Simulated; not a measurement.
# Simulated STM of Cr monolayer on Mg(0001), started antiferromagnetic, part 3 of 3

Aim: Tersoff-Hamann images and vacuum spectra of Cr monolayer on Mg(0001), started antiferromagnetic.

Plane-wave DFT, PBE, built-in PAW (the session's first sound run).

So far, work function, upper face (eV): step 2 (relaxing the slab) 4.09.

## (3) Band densities for the images (continued)

Level of this step: plane-wave DFT, PBE, built-in PAW; Tersoff-Hamann images.

Spin density in the ca plane at fractional y = 0.000, with atoms of Mg and Cr within 0.2 Å of it.

Ten even steps from '0' (-4.5 e/Å³) to '9' (4.9 e/Å³), each cell a mean:
```
44444444444444444444444568754444444444444444
44444444444444444444444455554444444444444444
44444444444444444444444444444444444444444444
44444444444444444444444444444444444444444444
44444444444444444444444444444444444444444444
44444444444444444444444444444444444444444444
44444444444444444444444443344444444444444444
44444444444444444444444430134444444444444444
44444444444444444444444420134444444444444444
44444444444444444444444432344444444444444444
44444444444444444444444444444444444444444444
44444444444444444444444444444444444444444444
44444444444444444444444444444444444444444444
44444444444444444444444444444444444444444444
44444444444444444444444455544444444444444444
44444444444444444444444556654444444444444444
44444444444444444444444569855444444444444444
```
Columns run along c (16.0 Å, from fractional 0.35 to 0.93 of the cell), rows up along a (6.4 Å). Atoms in or near the plane, at fractional coordinates: Mg at (0.50, 0.00), Mg at (0.50, 0.50), Cr at (0.68, 0.00), Cr at (0.68, 0.50).

Band density in the ca plane at fractional y = 0.000, with atoms of Mg and Cr within 0.2 Å of it.

Ten steps, logarithmic in the rise over the least value, from '0' (0.00 Å⁻³) to '9' (0.15 Å⁻³), each cell a mean:
```
23333333332222333333222478865321000000000000
23333333332222333333322245544321000000000000
22332233333223333333332223343321000000000000
22222222333333333333333223333221000000000000
22222222333333333333332223333221000000000000
22332233333223333333322223343321000000000000
23333333332222333333222356554321000000000000
23333333332222333333222479865321000000000000
23333333332232233333222589975321000000000000
23333333332222333333322367754321000000000000
23333333332222333333322233443321000000000000
22222223333233333333332223333221000000000000
22222222333333322333333223333221000000000000
22222223333333333333332223333221000000000000
23333333332222333333322234444321000000000000
23333333332122333333222367754321000000000000
23333333332232233333222589975321000000000000
```
Columns run along c (16.0 Å, from fractional 0.35 to 0.93 of the cell), rows up along a (6.4 Å). Atoms in or near the plane, at fractional coordinates: Mg at (0.50, 0.00), Mg at (0.50, 0.50), Cr at (0.68, 0.00), Cr at (0.68, 0.50).

Band density in the ca plane at fractional y = 0.000, with atoms of Mg and Cr within 0.2 Å of it.

Ten steps, logarithmic in the rise over the least value, from '0' (0.00 Å⁻³) to '9' (0.56 Å⁻³), each cell a mean:
```
22333332222121233322222479864321000000000000
22233322222112222222222246543211000000000000
22222222222222222222222223332211000000000000
22222222222222222222222222332210000000000000
22222222222222222222222222332210000000000000
22222222222222222222222223333211000000000000
22233322222112222222222346643211000000000000
22333332222121223222222479864321000000000000
22333332221232233322222589964321000000000000
22233332222111223222222367754211000000000000
22222222222222222222222234433211000000000000
22222222222222222222222223332210000000000000
22222222222222222222222222332210000000000000
22222222222222222222222223332210000000000000
22222222222222222222222234443211000000000000
22233332222111223222222368754311000000000000
22333332221232223322222589974321000000000000
```
Columns run along c (16.0 Å, from fractional 0.35 to 0.93 of the cell), rows up along a (6.4 Å). Atoms in or near the plane, at fractional coordinates: Mg at (0.50, 0.00), Mg at (0.50, 0.50), Cr at (0.68, 0.00), Cr at (0.68, 0.50).

By hand: a state at energy E under a flat barrier decays with κ = 0.512 √(barrier in eV) Å⁻¹. For the window at +0.2 V the mean barrier is 4.10 − (+0.10) = 4.00 eV, so κ = 1.02 Å⁻¹ for states at the zone centre; the fit gives 1.04 Å⁻¹. The two agree.

Over the biases and setpoints the corrugation runs from 0.018 to 0.044 Å.

## (4) A changed input

A run with a changed input: it repeats the earlier run that gave the images with kpoints.mp_grid.grid from [12, 24, 1] to [3, 6, 1]; its output block differs too.

input.yaml

```yaml
crystal:
  lattice:
    - [6.42, 0.0, 0.0]
    - [1.605, 2.7799415461, 0.0]
    - [0.0, 0.0, 27.4038968511]
  atoms:
    - { symbol: Mg, position: [0.0, 0.0, 0.3101748648] }
    - { symbol: Mg, position: [0.5, 0.0, 0.3101748648] }
    - { symbol: Mg, position: [0.33333333, 0.66666667, 0.4052898046] }
    - { symbol: Mg, position: [0.83333333, 0.66666667, 0.4052898046] }
    - { symbol: Mg, position: [-0.00024797, 0.00024797, 0.5020047866] }
    - { symbol: Mg, position: [0.4997520832, 0.0002479168, 0.5020047686] }
    - { symbol: Mg, position: [0.3326767221, 0.6673232779, 0.597571804] }
    - { symbol: Mg, position: [0.8326769168, 0.6673230832, 0.5975718513] }
    - { symbol: Cr, position: [0.0048439948, -0.0048439948, 0.6813814406], spin: 3.0 }
    - { symbol: Cr, position: [0.5048442151, -0.0048442151, 0.6813813747], spin: -3.0 }
magnetization:
  spin_polarized: true
kpoints:
  mp_grid: { grid: [3, 6, 1] }
hamiltonian:
  xc: pbe
scf:
  occupations: { method: fermi_dirac, width: 0.05 }
  convergence: { dr2_threshold: 1.0e-09 }
  n_extra_bands: 22
efield:
  axis: 3
  dipole_correction: true
  ramp_position: 0.97
  ramp_width: 0.06
output:
  band_densities: [{ e_range: [-0.7, 0] }, { e_range: [0, 0.7] }]
  write_potential: true
  write_density: true
  volumetric_format: npy
```

On the command line:

```
$ dft run input.yaml --threads 4 --pin off --max-ram 6144MiB --backend cpu --events-out ev --progress --plain --runs-dir out
```

Numbers of over 12 decimals in the logs are rounded to 6 here.

Output:

```text
[...]
Crystal: 10 atoms, lattice volume = 489.084 Å³
Basis set: ecut = 420 eV, 9587 PW (Γ)
Bands: 76, of which v1, the nominal top of the filled ones, is band 54 counted from 1 (53 counted from 0)
Symmetry: 2 space group operations
k-points: 8 of 18 (time reversal used)
[...]
Starting moments: Σ|m| = 6 μB on 2 of 10 sites
[...]
SCF iter   1: F=—  HF=-22141.904523 eV  |F-HF|=—  |Δ(HF+E_count)|=         —  Δρ=2.11e-2 (↑2.11e-2 ↓2.11e-2)  dr2=1.04e1  dr2_m=1.28e0  M=-0.000 μB ∫|m|=8.052 μB  β_m=0.30  ethr=3.10e-3  p=-0.000 e·Å  D=-1.36e-6 V/Å  ΔV_dip=0.00 eV  dr2_dipole=2.63e0  V_vac-E_F(+/−)=4.86/4.86 eV  ⟨swp⟩=10.4  Hψ=6580  notcnv=0  defer=70
[...]
SCF iter  13: F=-22141.337515 eV  HF=-22141.337515 eV  |F-HF|=5.93e-10  |Δ(HF+E_count)|=   1.71e-9  Δρ=2.48e-7 (↑1.15e-7 ↓2.48e-7)  dr2=6.45e-10  dr2_m=9.56e-11  M=0.000 μB ∫|m|=9.267 μB  ethr=1.00e-12  p=-0.034 e·Å  D=-1.24e-2 V/Å  ΔV_dip=0.34 eV  dr2_dipole=1.71e-10  V_vac-E_F(+/−)=4.15/3.81 eV  ⟨swp⟩=14.8  Hψ=5227  notcnv=0
SCF 1 converged in 13 iterations: F = -22141.337515 eV  dr2 = 6.45e-10
[...]
SCF converged after 13 iterations
Magnetization: 0.0000 μB (54.0000 up, 54.0000 down)
Absolute magnetization: 9.2689 μB (∫|ρ↑−ρ↓|, with the PAW one-centre terms)
[...]
Per-site moments (μB) at R_I (Å): [(-0.00366293, 1.319268), (0.00366316, 1.319268), (0.0052751, 1.319268), (-0.00527431, 1.319268), (0.00134057, 1.322895), (-0.00134006, 1.322896), (0.00172443, 1.209488), (-0.00172397, 1.209486), (3.951206, 1.209488), (-3.951206, 1.209486)]
Free energy (F): -22141.337515 eV
[...]
Internal energy: -22141.281561 eV  (E = F + TS)
E sigma→0 (E₀):  -22141.309538 eV
Entropy (-TS):   -0.055954 eV (-5.595 meV/atom)
Fermi energy:    0.874252 eV
Dipole field:    D = -0.012426 V/Å  (p = -0.033585 e·Å, saw-weighted, corrected)
Work function:   Φ+ = 4.1547 eV   Φ− = 3.8142 eV
[...]
--- Band table (eV; the first three rows and the last of 16) ---
  k-point 0 ↑: bands = [... 50 lower, -0.1873, -0.0979, 0.0401, 0.0615, 0.3597, 0.7255, 1.0178, 1.8529, ... 18 higher]
  k-point 1 ↑: bands = [... 50 lower, -0.2787, -0.2460, 0.1585, 0.7372, 0.9227, 1.1466, 1.7647, 2.1799, ... 18 higher]
  k-point 2 ↑: bands = [... 50 lower, -0.2493, 0.0797, 0.6958, 0.9921, 1.1450, 1.7337, 2.0933, 2.2387, ... 18 higher]
  k-point 7 ↓: bands = [... 50 lower, -0.4524, -0.2838, -0.0734, 0.4876, 0.5097, 1.5395, 1.8472, 2.6046, ... 18 higher]
--- Band densities, each state counted as filled ---
  window                                       electrons  max residual (eV)  cut levels
  e_range: [-0.7, 0]                 1.833333 + 1.833333             3.1e-6           0
  e_range: [0, 0.7]                  1.944444 + 1.944444             3.7e-4           0
```

Elapsed: 16 s, on 4 threads of Intel Xeon Platinum 8488C (Sapphire Rapids), shared host; peak memory 1.5 GiB; 63 s of CPU time.

```tsv
quantity	this run	earlier run	difference
work function, upper face (eV)	4.155	4.096	0.059
work function, lower face (eV)	3.814	3.740	0.074
dipole along the normal (e·Å)	-0.03359	-0.03513	0.0015
decay constant at -0.7 V (Å⁻¹)	1.075	1.048	0.026
corrugation at -0.7 V, setpoint from 3.5 Å (Å)	0.03844	0.02921	0.0092
corrugation at -0.7 V, setpoint from 3.5 Å, polarised tip (Å)	0.2516	0.1826	0.069
decay constant at +0.7 V (Å⁻¹)	1.036	1.030	0.0061
corrugation at +0.7 V, setpoint from 3.5 Å (Å)	0.04319	0.03947	0.0037
```

What moves beyond 0.01 in its unit (for the dipole 0.5 % and 5e-5 e·Å, for corrugations under 0.1 Å a tenth of their size): dipole along the normal (+0.00154 e·Å), work function, lower face (+0.0742 eV), corrugation at -0.7 V, setpoint from 3.5 Å, polarised tip (+0.069 Å), work function, upper face (+0.0585 eV) and corrugation at -0.7 V, setpoint from 3.5 Å (+0.00924 Å), among others.

The change shows in the results, which are not taken further.

## (5) Varying the input

An input spoilt on purpose, to show how the run answers: it repeats the earlier run that gave the images with efield.axis from 3 to 2, and scf.max_iter set to 50; its output block differs too.

input.yaml: that of step 4 with these lines changed.

```diff
@@ -19,3 +19,3 @@
 kpoints:
-  mp_grid: { grid: [3, 6, 1] }
+  mp_grid: { grid: [12, 24, 1] }
 hamiltonian:
@@ -26,4 +26,5 @@
   n_extra_bands: 22
+  max_iter: 50
 efield:
-  axis: 3
+  axis: 2
   dipole_correction: true
```

Output:

```text
scf.n_extra_bands = 22 over 54 filled bands (N_el = 108.0): the run solves 76 bands
Engine: dft, x86_64-unknown-linux-gnu
Pseudopotentials: kind: paw
Pseudopotential: Mg, paw, valence charge 10, recommended cutoff 420 eV (normal), Mg.paw
Pseudopotential: Cr, paw, valence charge 14, recommended cutoff 420 eV (normal), Cr.paw
Functional definition: PBE
  parameter kappa = 0.804
  parameter beta = 0.066725
  exchange = pbe_x(kappa = kappa, mu = beta*pi^2/3)
  correlation = pbe_c(beta = beta)
Crystal: 10 atoms, lattice volume = 489.084 Å³
Basis set: ecut = 420 eV, 9587 PW (Γ)
Bands: 76, of which v1, the nominal top of the filled ones, is band 54 counted from 1 (53 counted from 0)
Symmetry: 1 space group operations
k-points: 146 of 288 (time reversal used)
Non-local potential: Mg, projectors of the file, l = 0: 3, l = 1: 2, l = 2: 1
Non-local potential: Cr, projectors of the file, l = 0: 3, l = 1: 2, l = 2: 3, l = 3: 1
PAW form: soft (Blöchl's): semilocal exchange-correlation on the pseudo side does not see the compensation charge
PAW one-centre angular grid: Mg, 110 points (default); XC on 64 Gauss nodes
PAW one-centre angular grid: Cr, 590 points (default); XC on 64 Gauss nodes
Initial density: superposition of atomic densities (neutral atoms: chi_scale 0, normalization atom)
Starting moments: Σ|m| = 6 μB on 2 of 10 sites
Initial wavefunctions: pseudopotential atomic-orbital guess
Functional: x = pbe(κ = 0.804, μ = 0.219515), c = pbe(β = 0.066725)
Error: efield: ion 0 (Mg) at fractional coordinate 0.0000 along the field axis lies inside the sawtooth ramp with 2 of the planes that the density is read on at each end, [0.8867, 0.1133] — the ramp must sit in vacuum (an ion there feels the fictitious reversed slope); set or move the ramp (efield.ramp_position / ramp_width) or move the geometry
```

The job ended after 1.4 s (4 threads; peak memory 3.7 GiB).

The input was rejected at the start.

The program's message: “Error: efield: ion 0 (Mg) at fractional coordinate 0.0000 along the field axis lies inside the sawtooth ramp with 2 of the planes that the density is read on at each end, [0.8867, 0.1133] — the ramp m …”

The fault put into the input: the field along an axis without vacuum.

## (6) Outcome

```
work function                                                         : 4.10 eV
filled states, sample bias -0.2 V, setpoint the mean density at 3.5 Å : corrugation 0.039 Å, highest over Cr
filled states, sample bias -0.7 V, setpoint the mean density at 3.5 Å : corrugation 0.029 Å, highest over Cr
filled states, sample bias -1.5 V, setpoint the mean density at 3.5 Å : corrugation 0.018 Å, highest over Cr
empty states, sample bias +0.2 V, setpoint the mean density at 3.5 Å  : corrugation 0.044 Å, highest over Cr
empty states, sample bias +0.7 V, setpoint the mean density at 3.5 Å  : corrugation 0.039 Å, highest over Cr
empty states, sample bias +1.5 V, setpoint the mean density at 3.5 Å  : corrugation 0.031 Å, highest over Cr
```

The bright spots lie over Cr in the filled states and over Cr in the empty states, with corrugations from 0.018 to 0.044 Å. Between 3 and 5 Å the density falls as exp(−2κz) with κ from 0.92 to 1.10 Å⁻¹, so the current drops by a factor of 6.3 to 9.1 per ångström. A spin-polarised tip changes the corrugation; over all biases run the largest change is from 0.039 to 0.22 Å. Atoms of opposite moment, alike to a plain tip, then look different. The Tersoff-Hamann model takes an s-wave tip and leaves out forces between tip and sample. The in-plane cell was held at the value typed in, not relaxed. The magnetic order is the one reached from the typed start; other orders were not compared.

[Logs are printed without paths, hosts, clocks, repeated set-up lines and the standing remarks that a program may print on its own settings, such as how far it seeks lower states.]

[Hosts, paths, dates, database ids (printed as entryN), source tags and the programs' standing remarks are cut or masked in the printed files.]
